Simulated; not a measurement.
# Photoemission of amorphous Al2O3, part 2 of 2

Wanted: XPS lines and valence band of amorphous Al2O3, from a random start taken through short hot and cool dynamics.

DFT, r2SCAN, plane-wave PAW, default files, scalar-relativistic.

So far. Step 5 (Dynamics at 300 K): Beyond half the shortest lattice vector, 3.4 Å, g(r) counts periodic images.

### Step 6. Relaxation

The quenched cell is relaxed to a local minimum.

Contents of input.yaml:

```yaml
crystal:
  lattice:
    - [6.8943445962, 0.0, 0.0]
    - [0.0, 6.8943445962, 0.0]
    - [0.0, 0.0, 6.8943445962]
  atoms:
    - { symbol: Al, position: [0.9303327858, 0.7837287289, 0.4183308463] }
    - { symbol: Al, position: [0.3124251394, 0.2407222637, 0.116429747] }
    - { symbol: Al, position: [1.1212933095, 0.800072043, 0.0703203087] }
    - { symbol: Al, position: [0.5981935248, 1.2043370243, 0.7685203552] }
    - { symbol: Al, position: [0.9563676302, 0.290783669, 0.4452019297] }
    - { symbol: Al, position: [0.3550298931, 0.55507322, 0.8049106419] }
    - { symbol: Al, position: [0.7566041094, 0.6077523721, 0.1266004482] }
    - { symbol: Al, position: [0.9153297071, 0.5106738674, 0.7420183507] }
[... 18 atom lines left out ...]
    - { symbol: O, position: [0.4926734741, 0.3032594261, 0.2915140445] }
    - { symbol: O, position: [0.4824685511, 1.0211804847, 0.6331900788] }
    - { symbol: O, position: [0.3918400924, 0.3196019168, -0.1013915255] }
    - { symbol: O, position: [0.8417938583, 0.4035354889, -0.0333408909] }
kpoints:
  mp_grid: { grid: [2, 2, 2] }
scf:
  occupations: { method: fermi_dirac, width: 0.03 }
  n_extra_bands: 23
hamiltonian:
  xc: r2scan
  pseudopotentials: { kind: paw }
output:
  forces: true
relax:
  f_tol: 0.05
  max_steps: 60
```

Command:

```console
$ dft run input.yaml --threads 8 --pin off --max-ram 40960MiB --backend cuda --events-out ev --progress --plain --runs-dir out
```

Run time: 10 s. Hardware: 1 × NVIDIA GB200 with 8 threads of Arm Neoverse V2, shared host; peak memory 1.2 GiB; 32 s of CPU time.

The steps of the relaxation:

| step | energy less that of the first step (eV) | largest force component (eV/Å) |
| --- | --- | --- |
| 1 | 0.0000 | 2.6815 |
| 3 | -2.6033 | 0.9625 |
| 5 | -3.3261 | 0.3684 |
| 7 | -3.6183 | 0.2464 |
| 9 | -3.9637 | 0.9688 |
| 11 | -4.9361 | 0.7913 |
| 13 | -5.5579 | 0.7528 |
| 15 | -5.8321 | 0.2873 |
| 17 | -6.1088 | 0.5032 |
| 19 | -6.4078 | 0.2784 |
| 21 | -6.6413 | 0.2214 |
| 23 | -6.7876 | 0.3168 |
| 25 | -6.8334 | 0.0429 |

The atoms that moved most (Å):

| atom | dx | dy | dz | length |
| --- | --- | --- | --- | --- |
| O16 | 1.804 | 1.334 | -0.382 | 2.276 |
| O27 | -0.560 | -1.917 | -0.697 | 2.116 |
| O22 | -0.880 | -0.616 | -0.924 | 1.417 |
| O26 | -0.595 | 0.677 | 0.677 | 1.127 |
| Al8 | 0.479 | 0.421 | 0.485 | 0.801 |
| Al6 | 0.325 | 0.030 | 0.663 | 0.739 |
| Al3 | 0.299 | 0.479 | 0.380 | 0.680 |
| Al5 | -0.649 | -0.003 | 0.175 | 0.672 |

This step gave:

```
free energy       : -16763.6585 eV
Fermi energy      : 6.942 eV
gap by band count : 3.844 eV
```

The relaxation ends 228 meV an atom lower, with a largest force component of 0.043 eV/Å.

### Step 7. Valence states

The base run gives the projected DOS, from which the spectra are built.

Contents of input.yaml:

```yaml
crystal:
  lattice:
    - [6.8943445962, 0.0, 0.0]
    - [0.0, 6.8943445962, 0.0]
    - [0.0, 0.0, 6.8943445962]
  atoms:
    - { symbol: Al, position: [0.9327082207, 0.7731303448, 0.4103944034] }
    - { symbol: Al, position: [0.3180881361, 0.2401692718, 0.1107768886] }
    - { symbol: Al, position: [1.1646174012, 0.8694807919, 0.1254917296] }
    - { symbol: Al, position: [0.5259852971, 1.1884411888, 0.7056391433] }
    - { symbol: Al, position: [0.8622473178, 0.2904147356, 0.4705767205] }
    - { symbol: Al, position: [0.402195097, 0.5594895993, 0.901097107] }
    - { symbol: Al, position: [0.7492704252, 0.615130686, 0.1496028073] }
    - { symbol: Al, position: [0.9848082048, 0.5716890181, 0.8124013668] }
[... 18 atom lines left out ...]
    - { symbol: O, position: [0.4114153156, 0.0251346789, 0.1904343444] }
    - { symbol: O, position: [0.4669927714, 0.9636587349, 0.6068438975] }
    - { symbol: O, position: [0.386234932, 0.3055778779, -0.1254811325] }
    - { symbol: O, position: [0.8358569303, 0.4381722783, -0.0221061092] }
kpoints:
  mp_grid: { grid: [2, 2, 2] }
scf:
  occupations: { method: fermi_dirac, width: 0.03 }
  n_extra_bands: 23
hamiltonian:
  xc: r2scan
  pseudopotentials: { kind: paw }
output:
  forces: true
  stress: true
  efg: { contact_densities: true }
  dos:
    projected:
      site_lists:
        Al: [0, 1, 2, 3, 4, 5, 6, 7, 8, 9, 10, 11]
        O: [12, 13, 14, 15, 16, 17, 18, 19, 20, 21, 22, 23, 24, 25, 26, 27, 28, 29]
    de: 0.05
    e_range: [-30, 12]
    method: { smearing: { sigma: 0.15, scheme: gaussian } }
```

Elapsed: 3.5 s, on 1 × NVIDIA GB200 with 8 threads; peak memory 1.3 GiB; 14 s of CPU time.

A gap read on the k-mesh alone can miss the band edges.

Numbers from this step:

```
pressure                                       : 5.345 GPa
gap on the k-mesh                              : 3.844 eV
zero of energy                                 : valence-band maximum
share of occupied states in no projected shell : 0.0083 of the occupied states in the window
```

The DOS has structure finer than the step of the table below, so its rows give means over 1 eV, whole bins alone (the curve runs from -22.3 to 10.8 eV). Peaks (eV: height): total -18.5: 21.5, -4.8: 18.1, -3.9: 18.8, -2.0: 22.6; O 2p -3.9: 16.0, -2.0: 21.2; Al 3p 7.6: 5.01, 8.9: 5.30, 9.6: 4.92, 10.6: 5.33; Al 3s 8.9: 1.84, 9.6: 1.98, 10.0: 1.95, 10.6: 3.00; O 2s -19.1: 12.0, -18.5: 17.1, -17.7: 12.0.

Table of DOS by E, zero at the valence-band maximum; means over each step; values in states/eV/cell:

| E (eV) | total | O 2p | Al 3p | Al 3s | O 2s |
| --- | --- | --- | --- | --- | --- |
| -21 | 0.144 | 1.0e-3 | 0.00977 | 0.0377 | 0.0950 |
| -20 | 7.26 | 0.0675 | 1.26 | 0.996 | 4.91 |
| -19 | 14.7 | 0.101 | 2.69 | 0.685 | 11.1 |
| -18 | 12.1 | 0.0624 | 1.76 | 0.242 | 9.95 |
| -17 | 1.89 | 0.0114 | 0.219 | 0.0278 | 1.62 |
| -16 | 0 | 0 | 0 | 0 | 0 |
| -15 | 0 | 0 | 0 | 0 | 0 |
| -14 | 0 | 0 | 0 | 0 | 0 |
| -13 | 0 | 0 | 0 | 0 | 0 |
| -12 | 0 | 0 | 0 | 0 | 0 |
| -11 | 0 | 0 | 0 | 0 | 0 |
| -10 | 0 | 0 | 0 | 0 | 0 |
| -9 | 0 | 0 | 0 | 0 | 0 |
| -8 | 4.8e-4 | 3.6e-4 | 2.9e-5 | 8.0e-5 | 0 |
| -7 | 6.20 | 4.75 | 0.415 | 0.898 | 0.107 |
| -6 | 11.7 | 9.07 | 1.03 | 1.29 | 0.277 |
| -5 | 15.7 | 12.5 | 2.10 | 0.593 | 0.383 |
| -4 | 16.4 | 13.9 | 1.73 | 0.311 | 0.290 |
| -3 | 19.2 | 17.3 | 1.28 | 0.216 | 0.209 |
| -2 | 20.9 | 19.7 | 0.697 | 0.106 | 0.166 |
| -1 | 14.0 | 13.4 | 0.286 | 0.0462 | 0.0982 |
| 0 | 3.84 | 3.71 | 0.0485 | 0.00683 | 0.0272 |
| 1 | 0 | 0 | 0 | 0 | 0 |
| 2 | 0 | 0 | 0 | 0 | 0 |
| 3 | 7.7e-4 | 0 | 8.1e-5 | 4.4e-4 | 2.0e-4 |
| 4 | 0.249 | 0.00476 | 0.0260 | 0.142 | 0.0636 |
| 5 | 1.42 | 0.194 | 0.579 | 0.302 | 0.268 |
| 6 | 2.88 | 0.413 | 1.32 | 0.488 | 0.464 |
| 7 | 6.02 | 0.835 | 3.17 | 0.698 | 0.651 |
| 8 | 7.59 | 0.915 | 3.94 | 1.07 | 0.722 |
| 9 | 8.42 | 0.894 | 4.11 | 1.44 | 0.813 |
| 10 | 9.80 | 1.06 | 4.54 | 1.81 | 0.716 |

Sums over each group's atoms; a table of it gives point samples, which can step over narrow peaks. The DOS of the group by E, zero at the valence-band maximum; values in states/eV:

| E (eV) | O: O 2p | Al: Al 3p | Al: Al 3s | O: O 2s |
| --- | --- | --- | --- | --- |
| -22 | 0 | 0 | 0 | 0 |
| -20 | 0.0780 | 1.39 | 1.19 | 5.29 |
| -18 | 0.0499 | 1.41 | 0.185 | 8.12 |
| -16 | 0 | 0 | 0 | 0 |
| -14 | 0 | 0 | 0 | 0 |
| -12 | 0 | 0 | 0 | 0 |
| -10 | 0 | 0 | 0 | 0 |
| -8 | 0 | 0 | 0 | 0 |
| -6 | 8.93 | 0.961 | 1.31 | 0.289 |
| -4 | 15.0 | 1.89 | 0.327 | 0.292 |
| -2 | 20.1 | 0.691 | 0.111 | 0.177 |
| 0 | 4.42 | 0.0517 | 0.00952 | 0.0351 |
| 2 | 0 | 0 | 0 | 0 |
| 4 | 0.00795 | 0.0435 | 0.238 | 0.107 |
| 6 | 0.356 | 1.08 | 0.425 | 0.405 |
| 8 | 0.817 | 3.46 | 0.973 | 0.617 |
| 10 | 1.02 | 4.34 | 1.72 | 0.710 |

Simulated valence spectra by photon energy, shown to 13 eV, since a deeper line would dwarf them at some energies; the 100 % can be that line's tail at the edge; this run's widths, added to any smearing of the DOS itself: Gaussian 0.45 eV, Lorentzian 0.05 eV plus 0.05 an eV of depth. The intensity by binding energy, zero at the valence-band maximum; values in % of the maximum within 13 eV:

| binding energy (eV) | 21.2 eV | 60 eV | 100 eV | 1486.7 eV | 5414.7 eV |
| --- | --- | --- | --- | --- | --- |
| -1.0 | 1.17 | 1.21 | 1.24 | 2.25 | 1.90 |
| -0.5 | 2.82 | 2.85 | 2.89 | 3.64 | 2.56 |
| 0.0 | 22.6 | 22.5 | 22.5 | 19.0 | 8.95 |
| 0.5 | 46.7 | 46.6 | 46.5 | 37.4 | 16.4 |
| 1.0 | 67.4 | 67.3 | 67.2 | 54.7 | 24.6 |
| 1.5 | 91.1 | 90.9 | 90.8 | 73.4 | 32.7 |
| 2.0 | 99.5 | 99.5 | 99.4 | 84.2 | 40.2 |
| 2.5 | 95.8 | 96.0 | 96.1 | 86.2 | 44.6 |
| 3.0 | 87.0 | 87.5 | 87.8 | 85.3 | 48.7 |
| 3.5 | 75.4 | 76.1 | 76.6 | 82.5 | 52.2 |
| 4.0 | 71.7 | 72.7 | 73.6 | 88.1 | 60.8 |
| 4.5 | 68.3 | 69.7 | 70.9 | 96.1 | 72.4 |
| 5.0 | 61.7 | 63.2 | 64.5 | 98.9 | 81.6 |
| 5.5 | 50.9 | 52.2 | 53.3 | 94.3 | 87.7 |
| 6.0 | 44.7 | 45.9 | 47.0 | 95.9 | 98.2 |
| 6.5 | 39.0 | 40.0 | 40.9 | 88.9 | 95.3 |
| 7.0 | 24.6 | 25.2 | 25.8 | 57.7 | 62.9 |
| 7.5 | 7.55 | 7.81 | 8.06 | 19.6 | 21.1 |
| 8.0 | 2.79 | 2.96 | 3.12 | 9.25 | 9.77 |
| 8.5 | 1.62 | 1.78 | 1.93 | 7.13 | 7.51 |
| 9.0 | 1.11 | 1.27 | 1.42 | 6.53 | 6.91 |
| 9.5 | 0.824 | 0.998 | 1.16 | 6.47 | 6.89 |
| 10.0 | 0.643 | 0.833 | 1.01 | 6.73 | 7.20 |
| 10.5 | 0.520 | 0.729 | 0.923 | 7.21 | 7.76 |
| 11.0 | 0.430 | 0.666 | 0.883 | 7.92 | 8.55 |
| 11.5 | - | 0.631 | 0.878 | 8.86 | 9.59 |
| 12.0 | - | 0.620 | 0.904 | 10.1 | 10.9 |
| 12.5 | - | 0.631 | 0.963 | 11.7 | 12.7 |

Maxima picked by a test of local sharpness, so broad peaks and shoulders can be missing; peaks within 0.45 eV of a curve's cut are left out. Valence peaks, by row:

| photon energy (eV) | binding energy (eV) | height (% of the maximum within 13 eV) | main shell | its share (%) |
| --- | --- | --- | --- | --- |
| 21.2 | 2.119 | 100 | O 2p | 99.9 |
| 60 | 18.62 | 26.11 | O 2s | 93.75 |
| 60 | 2.119 | 100 | O 2p | 98.98 |
| 100 | 18.62 | 50.1 | O 2s | 95.47 |
| 100 | 2.119 | 100 | O 2p | 98.2 |
| 1487 | 18.62 | 819.5 | O 2s | 97.55 |
| 1487 | 6.019 | 95.93 | Al 3s | 41.73 |
| 1487 | 4.819 | 100 | O 2p | 39.79 |
| 1487 | 3.069 | 85.46 | O 2p | 61.29 |
| 1487 | 2.369 | 86.52 | O 2p | 69.14 |
| 5415 | 18.62 | 895.7 | O 2s | 97.19 |
| 5415 | 6.219 | 100 | Al 3s | 66.24 |

Shapes are the site's partial DOS without matrix elements, which overweights lines from ligand s bands. Table of intensity by emission energy less the core level's binding energy, zero at the valence-band maximum; read off at these points; 7 of 9 lines; values in % of the unpolarised maximum:

| emission energy less the core level's binding energy (eV) | Al K-beta | Al K-beta, E along x | Al K-beta, E along y | Al K-beta, E along z | Al L2,3 | O K | O K, E along x |
| --- | --- | --- | --- | --- | --- | --- | --- |
| -22.0 | 9.06 | 8.08 | 10.1 | 8.95 | 5.04 | 0.113 | 0.116 |
| -21.0 | 22.4 | 19.5 | 25.5 | 22.2 | 17.8 | 0.182 | 0.195 |
| -20.0 | 58.7 | 51.8 | 67.7 | 56.7 | 49.4 | 0.367 | 0.412 |
| -19.0 | 91.1 | 87.6 | 95.8 | 89.9 | 44.7 | 0.486 | 0.515 |
| -18.8 | 92.1 | 89.9 | 94.9 | 91.6 | 40.5 | 0.486 | 0.509 |
| -18.7 | 91.7 | 89.9 | 93.7 | 91.5 | 38.2 | 0.483 | 0.503 |
| -18.0 | 73.0 | 70.7 | 74.9 | 73.4 | 22.6 | 0.412 | 0.417 |
| -17.0 | 31.3 | 29.4 | 33.4 | 31.2 | 7.95 | 0.271 | 0.264 |
| -16.0 | 11.5 | 10.9 | 12.2 | 11.4 | 2.90 | 0.224 | 0.219 |
| -15.0 | 5.93 | 5.63 | 6.27 | 5.88 | 1.63 | 0.243 | 0.238 |
| -14.0 | 3.84 | 3.66 | 4.04 | 3.81 | 1.14 | 0.288 | 0.281 |
| -13.0 | 2.88 | 2.76 | 3.02 | 2.85 | 0.919 | 0.358 | 0.348 |
| -12.0 | 2.45 | 2.37 | 2.56 | 2.43 | 0.851 | 0.464 | 0.449 |
| -11.0 | 2.38 | 2.32 | 2.47 | 2.34 | 0.917 | 0.634 | 0.612 |
| -10.0 | 2.67 | 2.63 | 2.78 | 2.61 | 1.19 | 0.939 | 0.901 |
| -9.0 | 3.67 | 3.61 | 3.88 | 3.53 | 2.04 | 1.61 | 1.54 |
| -8.0 | 7.48 | 7.19 | 8.42 | 6.84 | 7.23 | 4.36 | 4.08 |
| -7.0 | 26.7 | 25.3 | 31.4 | 23.3 | 66.8 | 24.9 | 23.2 |
| -6.0 | 57.6 | 56.9 | 60.0 | 56.1 | 94.3 | 46.0 | 43.0 |
| -5.0 | 95.4 | 101 | 88.8 | 96.4 | 51.0 | 62.8 | 60.0 |
| -4.7 | 99.8 | 105 | 90.3 | 104 | 41.8 | 67.6 | 62.7 |
| -4.6 | 99.9 | 105 | 89.6 | 105 | 39.3 | 68.9 | 63.2 |
| -4.4 | 98.3 | 103 | 86.5 | 105 | 34.9 | 70.9 | 63.8 |
| -4.0 | 90.6 | 94.9 | 77.4 | 99.6 | 28.2 | 74.0 | 67.2 |
| -3.0 | 68.3 | 73.6 | 60.5 | 70.7 | 18.6 | 89.2 | 95.2 |
| -2.0 | 41.7 | 44.1 | 40.1 | 40.8 | 10.1 | 99.5 | 113 |
| -1.0 | 19.8 | 19.7 | 18.7 | 21.1 | 4.63 | 70.4 | 66.5 |
| 0.0 | 6.88 | 7.22 | 7.10 | 6.33 | 1.22 | 24.6 | 23.7 |
| 1.0 | 2.43 | 2.51 | 2.36 | 2.42 | 0.384 | 2.55 | 2.52 |

Recipe: projected DOS times atomic cross section and asymmetry factor (linear light, 0° from the polarisation), occupied states only, Fermi edge at 20 K, a Lorentzian width of 0.05 eV growing by 0.05 eV per eV of binding energy, and a resolution of 0.45 eV. Curves are cut 10 eV under the photon energy, above any shell that the free atom's threshold puts out of reach, or at the lower edge of the window: 11.2 eV at 21.2 eV, 22.4 eV at 60 eV, 22.4 eV at 100 eV, 22.4 eV at 1486.7 eV and 22.4 eV at 5414.7 eV. Matrix elements of the solid and inelastic losses aren't modelled, nor non-dipole terms, which matter above 3 keV.

How the area divides among the shells (%):

| shell | 21.2 eV | 60 eV | 100 eV | 1486.7 eV | 5414.7 eV |
| --- | --- | --- | --- | --- | --- |
| Al 3s | 0.3 | 0.7 | 0.9 | 5.8 | 8.8 |
| O 2s | 0.0 | 14.3 | 24.5 | 83.8 | 88.7 |
| O 2p | 99.6 | 83.9 | 73.1 | 9.3 | 2.1 |

The largest force component on a free atom is 0.043 eV/Å, a little over the usual target of 0.03 eV/Å.

### Step 8. Core levels by total-energy differences

XPS shifts tell sites apart. Each chosen atom gets a core hole in a self-consistent pass of its own.

input.yaml: that of step 7 with these lines changed.

```diff
@@ -6,5 +6,5 @@
   atoms:
-    - { symbol: Al, position: [0.9327082207, 0.7731303448, 0.4103944034] }
-    - { symbol: Al, position: [0.3180881361, 0.2401692718, 0.1107768886] }
-    - { symbol: Al, position: [1.1646174012, 0.8694807919, 0.1254917296] }
+    - { symbol: Al_h, position: [0.9327082207, 0.7731303448, 0.4103944034] }
+    - { symbol: Al_h, position: [0.3180881361, 0.2401692718, 0.1107768886] }
+    - { symbol: Al_h, position: [1.1646174012, 0.8694807919, 0.1254917296] }
     - { symbol: Al, position: [0.5259852971, 1.1884411888, 0.7056391433] }
@@ -18,5 +18,5 @@
     - { symbol: Al, position: [0.5892970052, 0.0072230073, 0.3742377845] }
-    - { symbol: O, position: [0.8570898984, 0.0381249091, 0.4142780416] }
-    - { symbol: O, position: [0.0039659183, 0.3353254871, 0.6861107638] }
-    - { symbol: O, position: [0.1940013231, 0.7683778121, 0.3713560856] }
+    - { symbol: O_h, position: [0.8570898984, 0.0381249091, 0.4142780416] }
+    - { symbol: O_h, position: [0.0039659183, 0.3353254871, 0.6861107638] }
+    - { symbol: O_h, position: [0.1940013231, 0.7683778121, 0.3713560856] }
     - { symbol: O, position: [0.3831942346, 0.4650532622, 0.2027417693] }
@@ -46,11 +46,5 @@
   forces: true
-  stress: true
-  efg: { contact_densities: true }
-  dos:
-    projected:
-      site_lists:
-        Al: [0, 1, 2, 3, 4, 5, 6, 7, 8, 9, 10, 11]
-        O: [12, 13, 14, 15, 16, 17, 18, 19, 20, 21, 22, 23, 24, 25, 26, 27, 28, 29]
-    de: 0.05
-    e_range: [-30, 12]
-    method: { smearing: { sigma: 0.15, scheme: gaussian } }
+  core_levels:
+    shells: { Al_h: "2p", O_h: "1s" }
+    counted_from: conduction_bottom
+    add_spin: false
```

It took 8.2 s on 1 × NVIDIA GB200 with 8 threads; peak memory 1.4 GiB; 29 s of CPU time.

Each level is the free energy with the hole less that without it. The electron stays in the lowest empty state, so these are excitation energies, not binding energies. The hole's nearest image is 6.9 Å away, and the holes carry no spin, so absolute levels are rough.

| atom | region | shell | level (eV) | shift (eV) | potential at nucleus, shift (V) | j lines (eV) | doubts |
| --- | --- | --- | --- | --- | --- | --- | --- |
| Al1 | - | 2p | 77.87 | +0.08 | -0.48 | 78.15 / 77.74 | - |
| Al2 | - | 2p | 77.29 | -0.51 | -1.15 | 77.56 / 77.15 | - |
| Al3 | - | 2p | 77.80 | +0.00 | +0.00 | 78.08 / 77.66 | - |
| O13 | - | 1s | 532.68 | -0.25 | +0.08 | - | - |
| O14 | - | 1s | 533.45 | +0.51 | +0.96 | - | - |
| O15 | - | 1s | 532.93 | +0.00 | +0.00 | - | - |

Levels of p, d and f shells are means over their two j lines, weighted by degeneracy; the splitting comes from the atom's own solve. Shifts count from the last listed atom of each element. With the electron kept in the cell, its attraction to the hole differs by site and enters these shifts. A higher potential at the nucleus binds core electrons more tightly, so that column is a rough initial-state shift.

The Al 2p lines of the listed atoms alone (other atoms of the cell aren't counted), as Gaussians 0.8 eV wide, no depth weighting. Intensity against Al 2p level; read off at these points:

| Al 2p level (eV) | intensity (%) |
| --- | --- |
| 75.7 | 0.00345 |
| 75.8 | 0.0116 |
| 75.9 | 0.0360 |
| 76.0 | 0.102 |
| 76.1 | 0.265 |
| 76.2 | 0.634 |
| 76.3 | 1.39 |
| 76.4 | 2.82 |
| 76.5 | 5.25 |
| 76.6 | 9.05 |
| 76.7 | 14.5 |
| 76.8 | 21.6 |
| 76.9 | 30.2 |
| 77.0 | 40.1 |
| 77.1 | 50.8 |
| 77.2 | 62.0 |
| 77.3 | 73.2 |
| 77.4 | 83.7 |
| 77.5 | 92.4 |
| 77.6 | 98.2 |
| 77.7 | 100.0 |
| 77.8 | 97.2 |
| 77.9 | 90.1 |
| 78.0 | 79.8 |
| 78.1 | 67.4 |
| 78.2 | 54.3 |
| 78.3 | 41.6 |
| 78.4 | 30.2 |
| 78.5 | 20.7 |
| 78.6 | 13.3 |
| 78.7 | 8.03 |
| 78.8 | 4.50 |
| 78.9 | 2.33 |
| 79.0 | 1.12 |
| 79.1 | 0.496 |
| 79.2 | 0.202 |
| 79.3 | 0.0759 |
| 79.4 | 0.0262 |
| 79.5 | 0.00832 |

The O 1s lines of the listed atoms alone (other atoms of the cell aren't counted), as Gaussians 0.8 eV wide, no depth weighting. Intensity against O 1s level; read off at these points:

O 1s level (eV), intensity (%) and a bar:
```
   531.20          0 
   531.40          0 
   531.60          0 
   531.80          2 #
   532.00          8 ##
   532.20         22 #######
   532.40         49 ###############
   532.60         78 ########################
   532.80         97 #############################
   532.90        100 ##############################
   533.00         98 #############################
   533.20         87 ##########################
   533.40         72 #####################
   533.60         52 ################
   533.80         30 #########
   534.00         13 ####
   534.20          4 #
   534.40          1 
   534.60          0 
   534.80          0
```

At this level the gap is 3.84 eV on the k-mesh of the self-consistent run, which can miss the band edges.

### Step 9. Summary of results

```
strongest listed peak within 13 eV of the zero, at 1486.7 eV : 4.8 eV binding, led by O 2p
strongest listed peak within 13 eV of the zero, at 21.2 eV   : 2.1 eV binding, mostly O 2p
spread of the Al level over the listed sites                 : 0.59 eV
spread of the O level over the listed sites                  : 0.77 eV
```

In words: Over the listed sites the core levels spread as follows: Al 0.59 eV and O 0.77 eV. Among the sites run, the most bound Al 2p level is that of Al1, bonded to 6 O; the least bound, 0.59 eV shallower, that of Al2, bonded to 4 O. That is the order that electronegative neighbours give as a rule, though screening of the hole enters too. Among the sites run, the most bound O 1s level is that of O14, bonded to 3 Al; the least bound, 0.77 eV shallower, that of O13, bonded to 3 Al. These are excitation energies with the electron kept in the cell, so its attraction to the hole, which differs by site, enters the order. At 21.2 eV the valence spectrum has its highest listed peak within 10.8 eV at 2.1 eV (O 2p). At 1486.7 eV the valence spectrum has its highest listed peaks within 13 eV at 2.4 eV (O 2p), 3.1 eV (O 2p), 4.8 eV (mixed, O 2p leading) and 6.0 eV (mixed, Al 3s leading), and the deeper O 2s line at 18.6 eV is higher still. The shell named is the one with most of the intensity, cross sections included, not always the one with most states there. The spectra rest on a 2×2×2 mesh, so closely spaced maxima can be ripples of the mesh. The dynamics last under a picosecond in a cell of a few dozen atoms, so the model holds more coordination defects than a real glass, and only a few sites got holes.

[Logs are printed without paths, hosts, clocks, repeated set-up lines and the standing remarks that a program may print on its own settings, such as how far it seeks lower states.]

[Hosts, paths, dates, database ids (printed as entryN), source tags and the programs' standing remarks are cut or masked in the printed files.]

[Maps of the electrostatic potential energy from the program leave out the sawtooth potential of an applied field or a dipole correction, so their vacuum need not be flat; work functions include it.]
